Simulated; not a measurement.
## NaCaF3 (built on the sites of a database entry of CsCaF3): phonon inputs changed

Which inputs matter for the phonons of NaCaF3 (built on the sites of a database entry of CsCaF3), and which break the run?

Calculated with an electronic-structure code; DFT PBE+D3(BJ), scalar-relativistic, plane waves, PAW.

The structure was built from a prototype and need not be the compound's stable phase.

**1. The starting structure**

Symmetry: Pm-3m, No. 221, cubic system. Conventional cell: a = 4.398 Å, b = 4.398 Å, c = 4.398 Å, α = 90.00°, β = 90.00°, γ = 90.00°. Nearest to Na lie 12 F at 3.11 Å. Nearest to Ca lie 6 F at 2.20 Å. Nearest to F lie 2 Ca at 2.20 Å. Farther neighbours and most contacts between anions are not listed.

**2. Modes at Γ**

The cell comes from relaxations at this level that are not shown. The zone centre comes first: it holds the modes that light can see, as far as symmetry allows. The response to a homogeneous field gives the Born charges and the dielectric tensor, and its change with displacement the Raman tensors.

input.yaml

```yaml
crystal:
  lattice:
    - [4.3977833632, 0.0, 0.0]
    - [0.0, 4.3977833632, 0.0]
    - [0.0, 0.0, 4.3977833632]
  atoms:
    - { symbol: Na, position: [0.0, 0.0, 0.0] }
    - { symbol: Ca, position: [0.5, 0.5, 0.5] }
    - { symbol: F, position: [0.0, 0.5, 0.5] }
    - { symbol: F, position: [0.5, 0.0, 0.5] }
    - { symbol: F, position: [0.5, 0.5, 0.0] }
kpoints:
  mp_grid: { grid: [6, 6, 6] }
hamiltonian:
  xc: pbe
  dispersion: d3bj
scf:
  occupations: { method: fixed }
output:
  eigenvalues: true
phonons:
  method: dfpt
  dielectric: true
  rigid_motions: translations
  raman: true
```

Command:

```bash
$ dft run input.yaml --threads 4 --pin off --max-ram 7168MiB --backend cpu --events-out ev --progress --plain --runs-dir out
```

Numbers of over 12 decimals in the logs are rounded to 6 here.

The program printed:

```text
Engine: dft, aarch64-unknown-linux-gnu
Pseudopotentials: kind: paw
Pseudopotential: Na, paw, valence charge 9, recommended cutoff 420 eV (normal), Na.paw
Pseudopotential: Ca, paw, valence charge 10, recommended cutoff 420 eV (normal), Ca.paw
Pseudopotential: F, paw, valence charge 7, recommended cutoff 420 eV (normal), F.paw
Functional definition: PBE
  parameter kappa = 0.804
  parameter beta = 0.066725
  exchange = pbe_x(kappa = kappa, mu = beta*pi^2/3)
  correlation = pbe_c(beta = beta)
Crystal: 5 atoms, lattice volume = 85.055 Å³
Basis set: ecut = 420 eV, 1743 PW (Γ), exchange–correlation on 60×60×60 points (8 copies of the dense FFT grid, shifted against one another)
Bands: 25, of which v1, the nominal top of the filled ones, is band 20 counted from 1 (19 counted from 0)
Symmetry: 48 space group operations
k-points: 80 of 216 (irreducible under 2 space group operations, time reversal used)
Non-local potential: Na, projectors of the file, l = 0: 3, l = 1: 2, l = 2: 1
Non-local potential: Ca, projectors of the file, l = 0: 3, l = 1: 2, l = 2: 2
Non-local potential: F, projectors of the file, l = 0: 2, l = 1: 2, l = 2: 1
PAW form: soft (Blöchl's): semilocal exchange-correlation on the pseudo side does not see the compensation charge
PAW one-centre angular grid: Na, 110 points (default); XC on 64 Gauss nodes
PAW one-centre angular grid: Ca, 110 points (default); XC on 64 Gauss nodes
PAW one-centre angular grid: F, 110 points (default); XC on 64 Gauss nodes
Initial density: superposition of atomic densities (neutral atoms: chi_scale 0, normalization atom), corrected by the library's trained network
Initial wavefunctions: pseudopotential atomic-orbital guess
Functional: x = pbe(κ = 0.804, μ = 0.219515), c = pbe(β = 0.066725)
SCF iter   1: F=—  HF=-5736.962900 eV  |F-HF|=—  |Δ(HF+E_count)|=         —  Δρ=6.22e-4  dr2=2.10e-4  ethr=1.77e-3  ⟨swp⟩=4.9  Hψ=8786  notcnv=0  defer=184
preconditioner: auto → Resta (q_TF=auto, 2.406 Å⁻¹)  ε∞=2.6  [insulator: Δε(μ)=5.061 eV  Ē_g=19.089 eV  n_scr=18 (ndim 8)  ℏωp=24.2 eV  f_vac=0.245  ε∞_Penn≈2.6]
SCF iter   2: F=—  HF=-5736.963161 eV  |F-HF|=—  |Δ(HF+E_count)|=   2.60e-4  Δρ=3.22e-4  dr2=7.10e-5  ethr=5.25e-7  ⟨swp⟩=2.5  Hψ=4456  notcnv=0  defer=238
SCF iter   3: F=—  HF=-5736.963330 eV  |F-HF|=—  |Δ(HF+E_count)|=   1.69e-4  Δρ=2.23e-4  dr2=3.33e-5  ethr=1.77e-7  ⟨swp⟩=2.0  Hψ=3520  notcnv=0  defer=225
SCF iter   4: F=—  HF=-5736.963341 eV  |F-HF|=—  |Δ(HF+E_count)|=   1.11e-5  Δρ=4.14e-5  dr2=1.96e-6  ethr=8.33e-8  ⟨swp⟩=2.0  Hψ=2679  notcnv=0  defer=138
SCF iter   5: F=—  HF=-5736.963345 eV  |F-HF|=—  |Δ(HF+E_count)|=   3.62e-6  Δρ=1.34e-5  dr2=1.27e-7  ethr=4.91e-9  ⟨swp⟩=2.1  Hψ=2733  notcnv=0  defer=81
SCF iter   6: F=—  HF=-5736.963345 eV  |F-HF|=—  |Δ(HF+E_count)|=   3.34e-7  Δρ=2.75e-6  dr2=1.05e-8  ethr=3.17e-10  ⟨swp⟩=2.1  Hψ=2644  notcnv=0  defer=82
SCF iter   7: F=—  HF=-5736.963345 eV  |F-HF|=—  |Δ(HF+E_count)|=   8.10e-9  Δρ=5.00e-7  dr2=2.07e-10  ethr=2.63e-11  ⟨swp⟩=2.6  Hψ=3423  notcnv=0  defer=82
SCF iter   8: F=-5736.963345 eV  HF=-5736.963345 eV  |F-HF|=2.73e-12  |Δ(HF+E_count)|=  3.44e-10  Δρ=1.04e-7  dr2=6.08e-12  ethr=1.00e-12  ⟨swp⟩=11.3  Hψ=12912  notcnv=0
SCF 1 converged in 8 iterations: F = -5736.963345 eV  dr2 = 6.08e-12
  greatest PAW one-centre occupation: 0.999 electrons in one spin orbital (limit 2), on the Na atom at site 0 (counted from 0), in its partial waves of l = 0
DFPT response loops at Γ: preconditioner auto → none (the input reference at scf.mixing.eps_inf says where Resta's filter doesn't serve); β = 0.50; Broyden in place of MSR1
── the response to a field inside a basis, on 6×6×6 k-points: an SCF that follows is theirs, and a resumed run solves both again ──
Bands: 21, of which v1, the nominal top of the filled ones, is band 20 counted from 1 (19 counted from 0)
k-points: 10 of 216
Initial density: handed on by an earlier stage of this run
Initial wavefunctions: pseudopotential atomic-orbital guess (no wavefunctions were taken with the density)
Eigensolver: Dense (10 Hₖ)
SCF iter   1: F=—  HF=-5736.957005 eV  |F-HF|=—  |Δ(HF+E_count)|=         —  Δρ=4.93e-4  dr2=4.21e-5  ethr=1.00e-1
preconditioner: auto → Resta (q_TF=auto, 2.406 Å⁻¹)  ε∞=3.0  [insulator: Δε(μ)=5.351 eV  Ē_g=16.980 eV  n_scr=18 (ndim 8)  ℏωp=24.2 eV  f_vac=0.248  ε∞_Penn≈3.0]
SCF iter   2: F=—  HF=-5736.956998 eV  |F-HF|=—  |Δ(HF+E_count)|=   7.80e-6  Δρ=1.71e-4  dr2=1.16e-5  ethr=1.05e-7
SCF iter   3: F=—  HF=-5736.956997 eV  |F-HF|=—  |Δ(HF+E_count)|=   2.02e-7  Δρ=9.10e-5  dr2=1.53e-6  ethr=2.91e-8
SCF iter   4: F=—  HF=-5736.956998 eV  |F-HF|=—  |Δ(HF+E_count)|=   2.01e-7  Δρ=3.17e-6  dr2=5.72e-9  ethr=3.81e-9
SCF iter   5: F=—  HF=-5736.956998 eV  |F-HF|=—  |Δ(HF+E_count)|=   3.20e-9  Δρ=1.10e-6  dr2=1.05e-9  ethr=1.43e-11
SCF iter   6: F=-5736.956998 eV  HF=-5736.956998 eV  |F-HF|=1.55e-11  |Δ(HF+E_count)|=  4.03e-10  Δρ=2.12e-7  dr2=5.03e-11  ethr=2.62e-12
SCF 1 converged in 6 iterations: F = -5736.956998 eV  dr2 = 5.03e-11
DFPT response loops at Γ: mixed as the last ones told, above
DFPT response loops at Γ: mixed as the last ones told, above
DFPT response loops at Γ: mixed as the last ones told, above
SCF converged after 8 iterations
Free energy (F): -5736.963345 eV
Harris-Foulkes:  -5736.963345 eV  (|F-HF|=2.73e-12)
Internal energy: -5736.963345 eV  (E = F + TS)
E sigma→0 (E₀):  -5736.963345 eV
Fermi energy:    0.415841 eV
--- Per-component energies (eV) ---
  E_band       = -506.116179
  E_kinetic    = 1022.220221
  E_local      = -4004.976808  (includes V_loc(G=0)·N_el)
  E_nonlocal   = 398.549848
  E_hartree    = 1456.337904
  E_xc         = -418.493072
  E_vxc        = -531.754181  (∫ρ·V_xc dr)
  E_paw        = -1723.245064  (= ΣΔE_a)
  E_vpaw       = -302.837096  (= ΣTr[D̂ρ^β])
  E_aug_tail   = 0.005964  (compensation charges beyond the density's cutoff)
  E_ewald      = -2466.737043
  E_disp       = -0.625295  (pairwise vdW)
  E_smearing   = -0.000000  (= −TS)
  E_closure    = -0.000000  (closes the sum)
  Σ components = -5736.963345   (vs F -5736.963345, Δ=0.00e0)
--- Band table (eV; the first three rows and the last of 80) ---
  k-point 0: bands = [... 16 lower, 0.0104, 0.2549, 0.2549, 0.2549, 5.4838, 9.8434, 9.8434, 9.8434, ... 1 higher]
  k-point 1: bands = [... 16 lower, -0.0185, -0.0162, 0.2359, 0.2359, 5.8187, 9.8764, 9.9494, 9.9494, ... 1 higher]
  k-point 2: bands = [... 16 lower, -0.1566, -0.0698, 0.2123, 0.2123, 6.6790, 9.5100, 9.9447, 10.1485, ... 1 higher]
  k-point 79: bands = [... 16 lower, -0.9526, 0.4158, 0.4158, 0.4158, 8.8297, 10.3561, 10.3561, 10.3561, ... 1 higher]
--- Phonons (Γ-DFPT): 4 representative perturbations + reference, on 80 of 216 k-points (Σ response iterations 15) ---
  k mesh reduced under 2 symmetry operations, with k and −k counted as one. Each operation leaves every solved perturbation unchanged. A smaller set is not considered because the run solves the response to a homogeneous field
  ASR residual: 3.756e-3 → 0.000e0 eV/Å²; symmetrization residual: 5.301e-6 eV/Å²
  pairwise dispersion correction: d3bj (s6 = 1.0, s8 = 0.7875, a1 = 0.4289, a2_bohr = 4.4407), with the weights of each atom's references fixed at the reference crystal's, and the forces and stress that the weights' published response gives there kept as a pressure on the atom's counted neighbours (hamiltonian.dispersion)
  ASR residual per site (eV/Å²): 1.36e-3 1.89e-3 3.76e-3 3.76e-3 3.76e-3
  Γ frequencies (cm⁻¹): -124.58 -124.58 -124.58 -67.91 -67.91 -67.91 0.00 0.00 0.00 182.66 182.66 182.66 448.30 448.30 448.30
  ε∞ (high-frequency dielectric tensor):
        1.955781    -0.000000     0.000000
       -0.000000     1.955781    -0.000000
        0.000000     0.000000     1.955781
  softest optical mode at Γ: -124.58 cm⁻¹; the repairs (sum rule, projections) moved no ω² at Γ by more than (7.41 cm⁻¹)²
  Born effective charges Z* (e; rows j = field, columns β = displacement):
    site 0:
         1.17069   -0.00000    0.00000
        -0.00000    1.17069    0.00000
         0.00000   -0.00000    1.17069
    site 1:
         2.27367    0.00000   -0.00000
         0.00000    2.27367    0.00000
         0.00000    0.00000    2.27367
    site 2:
        -1.70772    0.00000    0.00000
        -0.00000   -0.86832    0.00000
         0.00000    0.00000   -0.86832
    site 3:
        -0.86832    0.00000    0.00000
        -0.00000   -1.70772   -0.00000
         0.00000    0.00000   -0.86832
    site 4:
        -0.86832   -0.00000    0.00000
         0.00000   -0.86832   -0.00000
         0.00000    0.00000   -1.70772
  Z* charge neutrality: 1.547e-5 e pre-enforcement
  k-mesh period / interband length: 26.4 Å / 0.99 Å = 26.75 at k = (0.0000, 0.0000, 0.0000), direct gap 5.229 eV — 14 or more, which is no proof of convergence
  Raman tensors (in the event stream and the table raman_tensors.tsv): an entry may err by 4.1e-4 Å², one of the second-order susceptibility by 2.6e-20 pm/V (basis, points and sum rule); their sum over the sites missed zero by 5.876e-21 Å² ahead of its enforcement
  optical modes at Γ without the LO–TO term, one row a degenerate level:
      ω (cm⁻¹)  modes    IR ((D/Å)²/amu)  static Raman (Å⁴/amu)  depolarisation
       -124.58      3             9.9042                 0.0000               —
        -67.91      3             0.0000                 0.0000               —
        182.66      3             2.1092                 0.0000               —
        448.30      3            17.1581                 0.0000               —
  optical modes at Γ + LO–TO along q̂ = [1.0000, 0.0000, 0.0000]:
      ω (cm⁻¹)  modes    IR ((D/Å)²/amu)  static Raman (Å⁴/amu)  depolarisation
       -124.58      2             6.6028                 0.0000               —
        -67.91      3             0.0000                 0.0000               —
         93.32      1             0.8772                 0.0000               —
        182.66      2             1.4061                 0.0000               —
        212.25      1             0.9679                 0.0000               —
        448.30      2            11.4388                 0.0000               —
        538.27      1             7.8787                 0.0000               —
  optical modes at Γ + LO–TO along q̂ = [0.0000, 1.0000, 0.0000]:
      ω (cm⁻¹)  modes    IR ((D/Å)²/amu)  static Raman (Å⁴/amu)  depolarisation
       -124.58      2             6.6028                 0.0000               —
        -67.91      3             0.0000                 0.0000               —
         93.32      1             0.8772                 0.0000               —
        182.66      2             1.4061                 0.0000               —
        212.25      1             0.9679                 0.0000               —
        448.30      2            11.4388                 0.0000               —
        538.27      1             7.8787                 0.0000               —
  optical modes at Γ + LO–TO along q̂ = [0.0000, 0.0000, 1.0000]:
      ω (cm⁻¹)  modes    IR ((D/Å)²/amu)  static Raman (Å⁴/amu)  depolarisation
       -124.58      2             6.6028                 0.0000               —
        -67.91      3             0.0000                 0.0000               —
         93.32      1             0.8772                 0.0000               —
        182.66      2             1.4061                 0.0000               —
        212.25      1             0.9679                 0.0000               —
        448.30      2            11.4388                 0.0000               —
        538.27      1             7.8787                 0.0000               —
```

Run time: 3.8 min. Hardware: 4 threads of Arm Neoverse N1, shared host; peak memory 1 GiB; 9.9 min of CPU time.

This step gave:

| Property | Result |
| --- | --- |
| gap on the k-mesh | 5.068 eV |
| volume per atom | 17.01 Å³ |
| sum-rule residual before enforcement | 0.003756 eV/Å² |
| miss of the charge sum rule | 1.55e-5 e |
| point group | m-3m |
| highest optical mode at the zone centre (no LO-TO term) | 448.3 cm⁻¹ |
| lowest optical zone-centre mode | -124.6 cm⁻¹ |
| mean high-frequency dielectric constant | 1.956 |
| largest Born charge (third of the trace) | 2.274 e |
| top of the zone-centre spectrum with the field | 538.3 cm⁻¹ |

Without the LO-TO term. Patterns of degenerate modes are one choice out of their space. Modes at Γ, with each element's share of the kinetic energy (negative means imaginary):

| mode | frequency (cm⁻¹) | symmetry | Na % | Ca % | F % |
| --- | --- | --- | --- | --- | --- |
| 1 | -124.6 | T1u | 66 | 0 | 34 |
| 2 | -124.6 | T1u | 66 | 0 | 34 |
| 3 | -124.6 | T1u | 66 | 0 | 34 |
| 4 | -67.9 | T2u | 0 | 0 | 100 |
| 5 | -67.9 | T2u | 0 | 0 | 100 |
| 6 | -67.9 | T2u | 0 | 0 | 100 |
| 7 | 0.0 | acoustic | 19 | 33 | 47 |
| 8 | 0.0 | acoustic | 19 | 33 | 47 |
| 9 | 0.0 | acoustic | 19 | 33 | 47 |
| 10 | 182.7 | T1u | 15 | 41 | 45 |
| 11 | 182.7 | T1u | 15 | 41 | 45 |
| 12 | 182.7 | T1u | 15 | 41 | 45 |
| 13 | 448.3 | T1u | 0 | 26 | 74 |
| 14 | 448.3 | T1u | 0 | 26 | 74 |
| 15 | 448.3 | T1u | 0 | 26 | 74 |

Displacements in mode 3 (-124.6 cm⁻¹), the largest set to 1:
```
Na1 -0.07  1.00  0.57
Ca2  0.00 -0.01 -0.01
F3   0.01 -0.55 -0.31
F4   0.04 -0.08 -0.31
F5   0.04 -0.55 -0.04
```

Displacements in mode 4 (-67.9 cm⁻¹), the largest set to 1:
```
Na1  0.00  0.00  0.00
Ca2  0.00  0.00  0.00
F3   0.00 -1.00 -0.23
F4   0.15  0.00  0.23
F5  -0.15  1.00  0.00
```

Before it was imposed, the acoustic sum rule was missed by 0.0038 eV/Å² and the charge sum rule by 1.5e-5 e. Small misses are needed for a sound result but don't prove that mesh and cutoff are converged. The lowest optical mode is imaginary, 124.6i cm⁻¹, so the energy falls along it.

**3. Response at finite wavevector**

Stability and thermal properties need the whole zone. Linear response on a 2×2×2 q mesh gives force constants as far as a supercell of that size would, and the tensors from the zone-centre run are typed in so that the long-range dipole term is interpolated apart.

input.yaml, the sections that differ from step 2:

```yaml
phonons:
  method: dfpt
  qmesh: [2, 2, 2]
  temperatures: { t_max: 1000, t_step: 50 }
  qpath:
    path:
      - [[0.0, 0.0, 0.0], [0.0, 0.5, 0.0], [0.5, 0.5, 0.0], [0.0, 0.0, 0.0], [0.5, 0.5, 0.5], [0.0, 0.5, 0.0]]
      - [[0.5, 0.5, 0.5], [0.5, 0.5, 0.0]]
    npoints: 10
  non_analytic_term:
    high_frequency_dielectric_tensor: [[1.9558, 0.0, 0.0], [0.0, 1.9558, 0.0], [0.0, 0.0, 1.9558]]
    born_effective_charges:
      - { species: Na, tensor: [[1.1707, 0.0, 0.0], [0.0, 1.1707, 0.0], [0.0, 0.0, 1.1707]] }
      - { species: Ca, tensor: [[2.2737, 0.0, 0.0], [0.0, 2.2737, 0.0], [0.0, 0.0, 2.2737]] }
      - { species: F, tensor: [[-1.7077, 0.0, 0.0], [0.0, -0.8683, 0.0], [0.0, 0.0, -0.8683]] }
      - { species: F, tensor: [[-0.8683, 0.0, 0.0], [0.0, -1.7077, 0.0], [0.0, 0.0, -0.8683]] }
      - { species: F, tensor: [[-0.8683, 0.0, 0.0], [0.0, -0.8683, 0.0], [0.0, 0.0, -1.7077]] }
    source: "zone-centre run at this cell"
# crystal, kpoints, hamiltonian, scf, output: as in step 2
```

The program printed:

```text
[...]
Crystal: 5 atoms, lattice volume = 85.055 Å³
Basis set: ecut = 420 eV, 1743 PW (Γ), exchange–correlation on 60×60×60 points (8 copies of the dense FFT grid, shifted against one another)
Bands: 25, of which v1, the nominal top of the filled ones, is band 20 counted from 1 (19 counted from 0)
Symmetry: 48 space group operations
k-points: 20 of 216
[...]
SCF iter   1: F=—  HF=-5736.962914 eV  |F-HF|=—  |Δ(HF+E_count)|=         —  Δρ=6.18e-4  dr2=2.08e-4  ethr=1.77e-3  ⟨swp⟩=4.8  Hψ=2198  notcnv=0  defer=47
[...]
SCF iter   8: F=-5736.963345 eV  HF=-5736.963345 eV  |F-HF|=9.09e-13  |Δ(HF+E_count)|=  3.50e-10  Δρ=1.06e-7  dr2=6.22e-12  ethr=1.00e-12  ⟨swp⟩=9.9  Hψ=3447  notcnv=0
SCF 1 converged in 8 iterations: F = -5736.963345 eV  dr2 = 6.22e-12
[...]
NSCF: frozen V_eff on 20 k-points
[...]
DFPT response loops at q = (0, 0, 0) (fractional): preconditioner auto → none (the input reference at scf.mixing.eps_inf says where Resta's filter doesn't serve); β = 0.50; Broyden in place of MSR1
[...]
SCF converged after 8 iterations
Free energy (F): -5736.963345 eV
[...]
Internal energy: -5736.963345 eV  (E = F + TS)
E sigma→0 (E₀):  -5736.963345 eV
Fermi energy:    0.415841 eV
[...]
--- Band table (eV; the first three rows and the last of 20) ---
  k-point 0: bands = [... 16 lower, 0.0104, 0.2549, 0.2549, 0.2549, 5.4838, 9.8434, 9.8434, 9.8434, ... 1 higher]
  k-point 1: bands = [... 16 lower, -0.0185, -0.0162, 0.2359, 0.2359, 5.8187, 9.8764, 9.9494, 9.9494, ... 1 higher]
  k-point 2: bands = [... 16 lower, -0.1566, -0.0698, 0.2123, 0.2123, 6.6790, 9.5100, 9.9447, 10.1485, ... 1 higher]
  k-point 19: bands = [... 16 lower, -0.9526, 0.4158, 0.4158, 0.4158, 8.8297, 10.3561, 10.3561, 10.3561, ... 1 higher]
--- Phonons (Γ-DFPT): 4 representative perturbations + reference (Σ response iterations 15) ---
  ASR residual: 3.758e-3 → 0.000e0 eV/Å²; symmetrization residual: 5.403e-6 eV/Å²
[...]
ASR residual per site (eV/Å²): 1.36e-3 1.91e-3 3.76e-3 3.76e-3 3.76e-3
[...]
--- Phonons (arbitrary-q DFPT): 4 irreducible q on the 2×2×2 mesh ---
  q = [0.0000, 0.0000, 0.0000] (star 1, of the zone-centre solve; hermiticity 1.02e-6, symmetrization 3.58e-13): -124.58 -124.58 -124.58 -67.91 -67.91 -67.91 -0.00 -0.00 -0.00 182.66 182.66 182.66 448.30 448.30 448.30
  q = [0.0000, 0.0000, -0.5000] (star 3, 9 solved perturbations in 504 linear systems a pass and spin channel, the states on 64 of 216 k-point pairs; hermiticity 3.75e-7, symmetrization 3.26e-13): -111.88 -111.88 -65.58 -65.58 -35.03 103.31 103.31 113.70 137.45 144.92 144.92 350.63 447.70 447.70 472.00
[...]
sum rule: each row above includes the acoustic sum rule's correction from the zone centre's row sums; it moved no ω² by more than (7.33 cm⁻¹)²
  mesh force constants: q→R imaginary residual 6.29e-18; ASR residual 3.758e-3 → 0.000e0 eV/Å²; symmetrization residual 2.665e-14 eV/Å²
  interpolated dispersion: 63 rows × 15 modes
  density of states and harmonic sums: on the 14×14×14 q-mesh, interpolated from the force constants of a 2×2×2 supercell (with the dipole–dipole term of supplied tensors)
  largest difference from the sums on the solved wave vectors: F 1.29e-2 eV, S 1.22e-5 and C_V 1.60e-5 eV/K
  zero-point energy: 0.159678 eV/cell   skipped modes (ω ≤ 0): 632, of them read as no rigid motion or as one in doubt: 629 (5.240e0 modes/cell left out, lowest -137.52 cm⁻¹)   left out of the sums: 3.49e-1 of the cell's modes: C_V's classical limit lies that fraction below 3 k_B per atom; for a crystal, a wire or a layer, F and S can be off by more, and a phonons.interpolated_qmesh denser along its periods is the remedy for the sampling
```

The job ended after 4.1 min (4 threads; peak memory 0.67 GiB).

Numbers from this step:

```yaml
sum_rule_residual_before_enforcement: 0.003758 eV/Å²
lowest_frequency_on_the_path: -137.5 cm⁻¹
highest_frequency_on_the_path_or_at_a_solved_wavevector: 538.3 cm⁻¹
lowest_mode_on_the_q_mesh_acoustic_modes_at_gamma_apart: -137.5 cm⁻¹
```

Frequencies (cm⁻¹) solved at each irreducible wavevector; negative means imaginary. Frequencies by wavevector, by row:

| q in reciprocal lattice units | star | mode 1 | mode 2 | mode 3 | mode 4 | mode 13 | mode 14 | mode 15 |
| --- | --- | --- | --- | --- | --- | --- | --- | --- |
| 0 0 0 | 1 | -124.6 | -124.6 | -124.6 | -67.9 | 448.3 | 448.3 | 448.3 |
| 0 0 -0.5 | 3 | -111.9 | -111.9 | -65.6 | -65.6 | 447.7 | 447.7 | 472 |
| 0 -0.5 -0.5 | 3 | -136.9 | -123.5 | -123.5 | -75.5 | 404.7 | 447.1 | 489 |
| -0.5 -0.5 -0.5 | 1 | -137.5 | -137.5 | -137.5 | -115.5 | 404.4 | 404.4 | 505.4 |

Symmetry leaves 4 wavevectors to solve. The lowest mode among them, the acoustic zeros apart, lies at q = (-0.5, -0.5, -0.5) and is imaginary, 137.5i cm⁻¹, so the energy falls along it.

(Continued in part 2 of 2.)

[Logs are printed without paths, hosts, clocks, repeated set-up lines and the standing remarks that a program may print on its own settings, such as how far it seeks lower states.]

[Hosts, paths, dates, database ids (printed as entryN), source tags and the programs' standing remarks are cut or masked in the printed files.]
